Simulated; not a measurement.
# One crystal, many levels of theory: WSSe/WSSe (bilayer of trigonal-prismatic sheets)

Which level of theory is worth its cost for the gap of WSSe/WSSe (bilayer of trigonal-prismatic sheets)?

Program: an electronic-structure code. Level of theory: density functionals, hybrids and G0W0, plane waves, PAW. Results are calculated unless marked as measured.

**1. The starting structure**

The cell holds 6 atoms: 2 W, 2 S and 2 Se. Its edges and angles: a = 3.219 Å, b = 3.219 Å, c = 43.400 Å, α = 90.0°, β = 90.0°, γ = 120.0°. Regions: layer 1 (WSSe), 3 atoms (1 W, 1 S and 1 Se); layer 2 (WSSe), 3 atoms (1 W, 1 S and 1 Se). Vacuum lies along c.

The structure was relaxed with PBE-D3(BJ). At the settings of the band run the largest force is still 0.12 eV/Å. The runs that relaxed it are not among those shown. Spin-orbit coupling is left out unless a step names it. The Coulomb interaction is cut off across the vacuum.

**2. PBE on the 9×9×1 mesh**

The cheap functional maps the bands first; the places of the edges decide which points the dearer methods must see.

This step: DFT, PBE, plane waves, PAW; PAW set soft_1.

input.yaml

```yaml
crystal:
  lattice:
    - [3.218727622, 0.0, 0.0]
    - [-1.609363811, 2.7874998886, 0.0]
    - [0.0, 0.0, 43.4]
  atoms:
    - { symbol: W, position: [0.3333333333, 0.6666666667, 0.4232864037] }
    - { symbol: S, position: [0.6666666667, 0.3333333333, 0.4587960503] }
    - { symbol: Se, position: [0.6666666667, 0.3333333333, 0.3836754052] }
    - { symbol: W, position: [0.3333333333, 0.6666666667, 0.5807617583] }
    - { symbol: S, position: [0.6666666667, 0.3333333333, 0.6163245948] }
    - { symbol: Se, position: [0.6666666667, 0.3333333333, 0.541170119] }
  periodic: [true, true, false]
kpoints:
  mp_grid: { grid: [9, 9, 1] }
  band_path:
    path:
      - [0, 0, 0]
      - [0.5, 0, 0]
      - [0.3333333333333, 0.3333333333333, 0]
      - [0, 0, 0]
    npoints: 10
hamiltonian:
  xc: pbe
  pseudopotentials: { kind: paw, paw: { folder: soft_1 } }
scf:
  occupations: { method: fermi_dirac, width: 0.02 }
  n_extra_bands: 6
output:
  eigenvalues: true
  forces: true
  stress: true
  write_density: true
  write_potential: true
  elf: true
  volumetric_format: npy
```

Started as:

```bash
$ dft run input.yaml --threads 4 --pin off --max-ram 17510MiB --backend cpu --events-out ev --progress --plain --runs-dir out
```

Numbers of over 12 decimals in the logs are rounded to 6 here.

Log:

```text
scf.n_extra_bands = 6 over 36 filled bands (N_el = 72.0): the run solves 42 bands
Engine: dft, aarch64-unknown-linux-gnu
Pseudopotentials: kind: paw
Pseudopotential: W, paw, valence charge 14, recommended cutoff 420 eV (normal), soft_1/W.paw
Pseudopotential: S, paw, valence charge 6, recommended cutoff 420 eV (normal), soft_1/S.paw
Pseudopotential: Se, paw, valence charge 16, recommended cutoff 420 eV (normal), soft_1/Se.paw
Functional definition: PBE
  parameter kappa = 0.804
  parameter beta = 0.066725
  exchange = pbe_x(kappa = kappa, mu = beta*pi^2/3)
  correlation = pbe_c(beta = beta)
Crystal: 6 atoms, lattice volume = 389.394 Å³
Basis set: ecut = 420 eV, 7717 PW (Γ), exchange–correlation on 48×48×600 points (8 copies of the dense FFT grid, shifted against one another)
Bands: 42, of which v1, the nominal top of the filled ones, is band 36 counted from 1 (35 counted from 0)
Symmetry: 6 space group operations
Space group: P3m1 (ITA 156), of the structure as read, at distance tolerance 7.3e-5 Å
k-points: 12 of 81 (time reversal used)
Non-local potential: W, projectors of the file, l = 0: 3, l = 1: 2, l = 2: 2, l = 3: 1
Non-local potential: S, projectors of the file, l = 0: 2, l = 1: 2, l = 2: 1
Non-local potential: Se, projectors of the file, l = 0: 2, l = 1: 2, l = 2: 3, l = 3: 1
PAW form: soft (Blöchl's): semilocal exchange-correlation on the pseudo side does not see the compensation charge
PAW one-centre angular grid: W, 590 points (default); XC on 64 Gauss nodes
PAW one-centre angular grid: S, 110 points (default); XC on 64 Gauss nodes
PAW one-centre angular grid: Se, 590 points (default); XC on 64 Gauss nodes
Initial density: superposition of atomic densities (neutral atoms: chi_scale 0, normalization atom)
Initial wavefunctions: pseudopotential atomic-orbital guess
Functional: x = pbe(κ = 0.804, μ = 0.219515), c = pbe(β = 0.066725)
SCF iter   1: F=—  HF=-33518.933509 eV  |F-HF|=—  |Δ(HF+E_count)|=         —  Δρ=2.18e-2  dr2=3.04e0  ethr=3.10e-3  ⟨swp⟩=14.5  Hψ=3191  notcnv=0
preconditioner: auto → Resta (q_TF=auto, 2.059 Å⁻¹)  ε∞=2.8  [insulator: Δε(μ)=1.591 eV  Ē_g=8.407 eV  σ=0.020 eV  W_gap=1.00  n_scr=28 (ndim 8)  ℏωp=11.3 eV  f_vac=0.681  D(μ)=0.00/eV (n_scr^D=0)  ε∞_Penn≈2.8  vacuum switching on, ρ_ref=5.1e-3 e/Å³]
SCF iter   2: F=—  HF=-33518.360430 eV  |F-HF|=—  |Δ(HF+E_count)|=   5.73e-1  Δρ=1.10e-2  dr2=1.55e0  ethr=3.10e-3  ⟨swp⟩=4.3  Hψ=1050  notcnv=0  defer=21
SCF iter   3: F=—  HF=-33518.299346 eV  |F-HF|=—  |Δ(HF+E_count)|=   6.11e-2  Δρ=7.19e-3  dr2=1.41e0  ethr=2.16e-3  ⟨swp⟩=4.1  Hψ=882  notcnv=0  defer=18
SCF iter   4: F=—  HF=-33518.170235 eV  |F-HF|=—  |Δ(HF+E_count)|=   1.29e-1  Δρ=2.51e-3  dr2=2.74e-2  ethr=1.96e-3  ⟨swp⟩=3.4  Hψ=764  notcnv=0  defer=17
SCF iter   5: F=—  HF=-33518.186224 eV  |F-HF|=—  |Δ(HF+E_count)|=   1.60e-2  Δρ=1.91e-3  dr2=1.57e-2  ethr=3.81e-5  ⟨swp⟩=4.3  Hψ=1256  notcnv=0  defer=17
SCF iter   6: F=—  HF=-33518.183175 eV  |F-HF|=—  |Δ(HF+E_count)|=   3.05e-3  Δρ=4.99e-4  dr2=1.67e-3  ethr=2.18e-5  ⟨swp⟩=2.9  Hψ=1023  notcnv=0  defer=17
SCF iter   7: F=—  HF=-33518.183440 eV  |F-HF|=—  |Δ(HF+E_count)|=   2.65e-4  Δρ=3.02e-4  dr2=1.31e-3  ethr=2.32e-6  ⟨swp⟩=3.2  Hψ=1088  notcnv=0  defer=17
SCF iter   8: F=—  HF=-33518.183359 eV  |F-HF|=—  |Δ(HF+E_count)|=   8.19e-5  Δρ=2.09e-4  dr2=1.62e-4  ethr=1.82e-6  ⟨swp⟩=2.8  Hψ=700  notcnv=0  defer=17
SCF iter   9: F=—  HF=-33518.183416 eV  |F-HF|=—  |Δ(HF+E_count)|=   5.73e-5  Δρ=1.73e-4  dr2=1.89e-4  ethr=2.25e-7  ⟨swp⟩=3.7  Hψ=1192  notcnv=0  defer=17
SCF iter  10: F=—  HF=-33518.183351 eV  |F-HF|=—  |Δ(HF+E_count)|=   6.53e-5  Δρ=6.71e-5  dr2=2.07e-5  ethr=2.25e-7  ⟨swp⟩=3.3  Hψ=986  notcnv=0  defer=17
SCF iter  11: F=—  HF=-33518.183157 eV  |F-HF|=—  |Δ(HF+E_count)|=   1.93e-4  Δρ=1.42e-5  dr2=1.54e-6  ethr=2.88e-8  ⟨swp⟩=3.0  Hψ=1125  notcnv=0  defer=17
SCF iter  12: F=—  HF=-33518.183158 eV  |F-HF|=—  |Δ(HF+E_count)|=   7.12e-7  Δρ=6.22e-6  dr2=4.95e-7  ethr=2.14e-9  ⟨swp⟩=4.1  Hψ=972  notcnv=0  defer=17
SCF iter  13: F=-33518.183158 eV  HF=-33518.183158 eV  |F-HF|=1.80e-8  |Δ(HF+E_count)|=   1.34e-7  Δρ=3.24e-6  dr2=7.88e-8  ethr=1.39e-10  ⟨swp⟩=26.6  Hψ=5937  notcnv=0
SCF 1 converged in 13 iterations: F = -33518.183158 eV  dr2 = 7.88e-8
[...]
NSCF: frozen V_eff on 31 k-points
WARN: The input density's exchange-correlation potential varies sharply where the density is thin. Do not read a vacuum level from v_tot or v_xc, or from such a field of the output density. On a cell that repeats whose density bears no net charge and no dipole along the vacuum's axis use v_es (v_loc + v_h of the components); under efield.dipole_correction with no amplitude use v_es + v_field, which holds any external [...]
SCF converged after 13 iterations
Free energy (F): -33518.183158 eV
Harris-Foulkes:  -33518.183158 eV  (|F-HF|=1.80e-8)
Internal energy: -33518.183158 eV  (E = F + TS)
E sigma→0 (E₀):  -33518.183158 eV
Fermi energy:    -4.494559 eV
--- Per-component energies (eV) ---
  E_band       = -2284.094833
  E_kinetic    = 1279.077898
  E_local      = -356233.465588  (includes V_loc(G=0)·N_el)
  E_nonlocal   = -690.219409
  E_hartree    = 177445.016621
  E_xc         = -884.781163
  E_vxc        = -810.846700  (∫ρ·V_xc dr)
  E_paw        = -22632.045273  (= ΣΔE_a)
  E_vpaw       = -718.670860  (= ΣTr[D̂ρ^β])
  E_aug_tail   = -0.000426  (compensation charges beyond the density's cutoff)
  E_ewald      = 168198.234181
  E_smearing   = -0.000000  (= −TS)
  E_closure    = 0.000000  (closes the sum)
  Σ components = -33518.183158   (vs F -33518.183158, Δ=0.00e0)
--- Forces (eV/Å), atoms counted from 1 ---
  atom   1  W      0.00000000    -0.00000000    -0.05611184
  atom   2  S      0.00000000     0.00000000     0.00718624
  atom   3  Se     0.00000000     0.00000000    -0.12160356
  atom   4  W     -0.00000000    -0.00000000     0.05503592
  atom   5  S      0.00000000     0.00000000     0.11162696
  atom   6  Se     0.00000000     0.00000000     0.00378251
  max |Σ_I F_I| component: 8.38e-5 eV/Å
--- 2D stress c σ (N/m, compression-positive) ---
        4.097891       0.000000       0.000000
        0.000000       4.097891       0.000000
        0.000000       0.000000       0.000000
  P = ½ c Tr σ = 4.0979 N/m
--- Band table (eV; the first three rows and the last of 12) ---
  k-point 0: bands = [... 32 lower, -6.2644, -6.2644, -5.8059, -5.1145, -2.7590, -2.7590, -2.5117, -2.5117, ... 2 higher]
  k-point 1: bands = [... 32 lower, -6.5166, -6.4170, -5.8156, -5.2372, -3.1711, -2.9345, -2.7766, -2.4137, ... 2 higher]
  k-point 2: bands = [... 32 lower, -6.7652, -6.6778, -6.2900, -5.7369, -3.7189, -3.1258, -3.0709, -2.5719, ... 2 higher]
  k-point 11: bands = [... 32 lower, -8.1495, -7.3768, -5.7372, -5.0578, -3.9136, -3.2302, -2.7213, -1.9742, ... 2 higher]
```

The job ended after 16 s (4 threads of Arm Neoverse V1, shared host; peak memory 0.91 GiB).

Reading the cycles: dr2 is the Hartree energy of the density residual (eV), the measure of convergence; HF is the Harris–Foulkes estimate of the energy, which meets the free energy F at convergence.

Numbers from this step:

```
filled bands                    : 36
gap                             : 1.094 eV
valence top at                  : K
conduction bottom at            : k = (0.167, 0.167, 0.000)
least direct gap                : 1.144 eV
cell height                     : 43.4 Å
thickness between outer atoms   : 10.10 Å
ionisation potential (top face) : 5.766 eV
electron affinity (top face)    : 4.672 eV
```

The gap is indirect, with the least direct gap 0.05 eV higher.

**3. PBE+SOC on the 9×9×1 mesh**

Spin-orbit coupling can split or shift the edges; a non-collinear run measures by how much.

This step: DFT, PBE with spin-orbit coupling, plane waves, PAW; PAW set soft_1.

input.yaml, the sections that differ from step 2:

```yaml
kpoints:
  mp_grid: { grid: [9, 9, 1] }
  band_path:
    path:
      - [0.0, 0.0, 0.0]
      - [0.5, 0.0, 0.0]
      - [0.3333333333, 0.3333333333, 0.0]
      - [0.1666666667, 0.1666666667, 0.0]
    npoints: 1
hamiltonian:
  xc: pbe
  pseudopotentials: { kind: paw_fr, paw: { folder: soft_1 } }
scf:
  occupations: { method: fermi_dirac, width: 0.02 }
  n_extra_bands: 12
magnetization:
  noncollinear: true
  spin_orbit: true
# crystal, output: as in step 2
```

Log:

```text
[...]
non-collinear run that drives no moment, with spin-orbit: no starting moment large enough to seed its density (crystal.atoms[].spin), no starting occupations that ask for one, no magnetisation constraint and no magnetic field, so the semilocal B_xc is pinned to zero
Crystal: 6 atoms, lattice volume = 389.394 Å³
Basis set: ecut = 420 eV, 7717 PW (Γ), exchange–correlation on 48×48×600 points (8 copies of the dense FFT grid, shifted against one another)
Bands: 84, of which v1, the nominal top of the filled ones, is band 72 counted from 1 (71 counted from 0)
Symmetry: 6 space group operations + 6 with time reversal
[...]
k-points: 12 of 81 (time reversal used)
Projection manifold: j_resolved (fully-relativistic pseudo-atomic orbitals)
[...]
atom   3  Se     0.00000000     0.00000000    -0.13173806
  atom   4  W      0.00000000    -0.00000000     0.06273463
  atom   5  S      0.00000000     0.00000000     0.11413295
  atom   6  Se     0.00000000     0.00000000    -0.00754310
  max |Σ_I F_I| component: 5.37e-5 eV/Å
--- 2D stress c σ (N/m, compression-positive) ---
        4.076082       0.000000       0.000000
       -0.000000       4.076082       0.000000
        0.000000       0.000000       0.000000
  P = ½ c Tr σ = 4.0761 N/m
--- Band table (eV; the first three rows and the last of 12) ---
  k-point 0: bands = [... 68 lower, -5.7660, -5.7660, -5.0632, -5.0632, -2.8404, -2.8404, -2.7522, -2.7522, ... 8 higher]
  k-point 1: bands = [... 68 lower, -5.8162, -5.7756, -5.2141, -5.1832, -3.2242, -3.1809, -2.9733, -2.8848, ... 8 higher]
  k-point 2: bands = [... 68 lower, -6.2741, -6.2600, -5.7190, -5.6915, -3.8052, -3.6500, -3.1494, -3.1455, ... 8 higher]
  k-point 11: bands = [... 68 lower, -5.9405, -5.5099, -5.2593, -4.8295, -3.9554, -3.9173, -3.2716, -3.2323, ... 8 higher]
  ° read free of the cell's end (the report's vacuum.weakly_bound_levels)
[key lines of the parts left out:]
SCF converged after 13 iterations
Magnetization: |M| = 0.0000 μB,  M = (+0.0000, +0.0000, +0.0000) μB
Free energy (F): -33567.756443 eV
Fermi energy:    -4.428015 eV
```

Elapsed: 79 s, on 4 threads; peak memory 2.7 GiB.

Numbers from this step:

```
gap                             : 0.7673 eV
valence top at                  : K
conduction bottom at            : k = (0.167, 0.167, 0.000)
least direct gap                : 0.8741 eV
cell height                     : 43.4 Å
thickness between outer atoms   : 10.10 Å
ionisation potential (top face) : 5.541 eV
electron affinity (top face)    : 4.773 eV
```

The gap stands −0.33 eV against PBE.

**4. HSE06 on the 6×6×1 mesh**

HSE06 mixes in a quarter of exact exchange at short range. Exchange couples all pairs of k points, which makes a full band path dear, so levels are read on the mesh and at chosen points.

This step: DFT, HSE06, plane waves, PAW; PAW set soft_1.

input.yaml: that of step 3 with these lines changed.

```diff
@@ -14,3 +14,3 @@
 kpoints:
-  mp_grid: { grid: [9, 9, 1] }
+  mp_grid: { grid: [6, 6, 1] }
   band_path:
@@ -23,17 +23,8 @@
 hamiltonian:
-  xc: pbe
-  pseudopotentials: { kind: paw_fr, paw: { folder: soft_1 } }
+  xc: hse06
+  pseudopotentials: { kind: paw, paw: { folder: soft_1 } }
 scf:
-  occupations: { method: fermi_dirac, width: 0.02 }
-  n_extra_bands: 12
-magnetization:
-  noncollinear: true
-  spin_orbit: true
+  occupations: { method: fixed }
+  n_extra_bands: 6
 output:
   eigenvalues: true
-  forces: true
-  stress: true
-  write_density: true
-  write_potential: true
-  elf: true
-  volumetric_format: npy
```

Log:

```text
[...]
davidson cushion auto → on  (no smearing: the cushion is to keep the highest requested band from converging to the state above it; pin scf.eigensolver.cushion to override)
Crystal: 6 atoms, lattice volume = 389.394 Å³
Basis set: ecut = 420 eV, 7717 PW (Γ)
Bands: 42, of which v1, the nominal top of the filled ones, is band 36 counted from 1 (35 counted from 0)
[... 1 set-up line as in the run before ...]
[...]
k-points: 7 of 36 (time reversal used)
[...]
k-point 0: bands = [... 32 lower, -6.8121, -6.8121, -6.2732, -5.5185, -2.4725, -2.4725, -2.2514, -2.2514, ... 2 higher]
  k-point 1: bands = [... 32 lower, -7.2967, -7.1779, -6.5209, -5.9022, -3.3591, -2.7716, -2.7414, -2.3712, ... 2 higher]
  k-point 2: bands = [... 32 lower, -7.6331, -7.4041, -6.9140, -6.7867, -3.2796, -3.0157, -2.5470, -2.2946, ... 2 higher]
  k-point 6: bands = [... 32 lower, -8.9787, -8.1465, -6.1549, -5.4342, -3.8353, -3.1110, -2.4232, -1.6266, ... 2 higher]
  the weakly bound empty levels are not read free of the cell's end (exact_exchange)
[key lines of the parts left out:]
Free energy (F): -33524.051111 eV
Fermi energy:    -5.434162 eV
```

It took 2.5 min on 4 threads; peak memory 6.2 GiB; 9.4 min of CPU time.

This step gave:

- gap: 1.599 eV
- valence top at: K
- conduction bottom at: K
- least direct gap: 1.599 eV
- ionisation potential (top face): 6.170 eV
- electron affinity (top face): 4.571 eV

The gap stands +0.50 eV against PBE, and the conduction bottom moves to (0.333, 0.333, 0.000).

**5. G0W0@PBE, 6×6×1 mesh, 574 empty bands, screening to 75 eV, PAW set soft_1 files**

G0W0 replaces the xc potential by the self-energy, built once from these orbitals. Only a window of levels is corrected, while the sums run over the empty bands that the input names. This step takes PAW set soft_1 files.

This step: G0W0 on PBE, plane waves, PAW; PAW set soft_1.

input.yaml: that of step 4 with these lines changed.

```diff
@@ -15,11 +15,4 @@
   mp_grid: { grid: [6, 6, 1] }
-  band_path:
-    path:
-      - [0.0, 0.0, 0.0]
-      - [0.5, 0.0, 0.0]
-      - [0.3333333333, 0.3333333333, 0.0]
-      - [0.1666666667, 0.1666666667, 0.0]
-    npoints: 1
 hamiltonian:
-  xc: hse06
+  xc: pbe
   pseudopotentials: { kind: paw, paw: { folder: soft_1 } }
@@ -27,4 +20,8 @@
   occupations: { method: fixed }
-  n_extra_bands: 6
-output:
-  eigenvalues: true
+  convergence: { dr2_threshold: 1.0e-10 }
+gw:
+  n_empty_bands: 574
+  ecut_chi: 75.0
+  qp_bands: [v2, c2]
+  qp_kpoints: band_edges
+  screening: { model: contour_deformation }
```

Log:

```text
[...]
Crystal: 6 atoms, lattice volume = 389.394 Å³
Basis set: ecut = 420 eV, 7717 PW (Γ)
Bands: 44, of which v1, the nominal top of the filled ones, is band 36 counted from 1 (35 counted from 0)
[... 1 set-up line as in the run before ...]
[...]
k-points: 7 of 36 (time reversal used)
[...]
4    38     -3.2851   -13.3264    -3.6092   -17.3801  0.7481    -2.8360    -2.8406  root *
[...]
6    35     -5.7316   -18.6284     0.5973   -17.8976  0.7418    -5.8654    -5.8651  root
     6    36     -5.0574   -18.6150     0.5905   -17.8932  0.7414    -5.1890    -5.1887  root
     6    37     -3.9093   -15.6333    -3.6486   -19.8030  0.7390    -3.3819    -3.3882  root
     6    38     -3.2311   -15.6364    -3.6478   -19.8097  0.7381    -2.6993    -2.7057  root
[key lines of the parts left out:]
SCF converged after 19 iterations
Free energy (F): -33518.179307 eV
Fermi energy:    -5.057425 eV
```

It took 13 min on 4 threads; peak memory 7.4 GiB; 50 min of CPU time.

Numbers from this step:

```
bands summed                                 : 610
plane waves in the screening matrix          : 553
G0W0 gap on the mesh                         : 1.649 eV
k of the valence top                         : 0.3333, 0.3333, 0
k of the conduction bottom                   : 0.1667, 0.1667, 0
starting gap on the mesh                     : 1.098 eV
least direct G0W0 gap on the computed points : 1.800 eV
```

The gap on the mesh goes from 1.10 eV to 1.65 eV, a correction of +0.55 eV. Between the two edge states, bare exchange in place of the xc potential would open the gap by 4.61 eV, and correlation takes back 4.06 eV.

**6. Gap and cost by level**

Times are wall times on 4 threads of Arm Neoverse V1, shared host, good to a factor of about two. G0W0 rows are gaps on the mesh, lowered by the amount that the mesh misses the start's edges, a rough step that assumes the same correction there, and left as they are where G0W0 moved an edge. Each GW time includes its own self-consistent start, and the row with a band path holds that path's cost.

| level | mesh | empty bands, cutoff | gap (eV) | least direct gap (eV) | time |
| --- | --- | --- | --- | --- | --- |
| PBE | 9×9×1 | - | 1.09 | 1.14 | 16 s |
| PBE+SOC | 9×9×1 | - | 0.77 | 0.87 | 79 s |
| HSE06 | 6×6×1 | - | 1.60 | 1.60 | 2.5 min |
| G0W0@PBE | 6×6×1 | 574, 75 eV | 1.65 | - | 13 min |

**7. Results**

```
PBE              : 1.09 eV
PBE+SOC          : 0.77 eV
HSE06            : 1.60 eV
G0W0@PBE         : 1.65 eV (610 bands)
how G0W0 is read : gap on the mesh, lowered by the amount that the mesh misses the start's edges, a rough step that assumes the same correction there
known limits     : not at the basis limit; coarse mesh for a sheet; no spin-orbit coupling
```

**Reading.** The lowest rung within 0.25 eV of G0W0@PBE is HSE06 (1.60 eV). Of the functionals, HSE06 lies nearest G0W0@PBE (−0.05 eV), at 0.19 times its time. Spin-orbit coupling changes the PBE gap by −0.33 eV; only rows marked SOC hold it. Bands and cutoff are finite, so the gap is not at the basis limit. The miss can reach some tenths of an eV and take either sign; the mesh is an error of its own. The mesh in the plane is coarse for a sheet; gap and any exciton binding can still move on denser ones.

[Paths, hosts, dates, memory and timing lines, banners, echoed tables and standing remarks are left out of the program output.]

[Logs are printed without paths, hosts, clocks, repeated set-up lines and the standing remarks that a program may print on its own settings, such as how far it seeks lower states.]

[Runs of the session that timed out or met a known fault of the program may be left out.]

[Cells called generated may have been cut or substituted from an entry of the Crystallography Open Database or the Materials Project.]

[Hosts, paths, dates, database ids (printed as entryN), source tags and the programs' standing remarks are cut or masked in the printed files.]
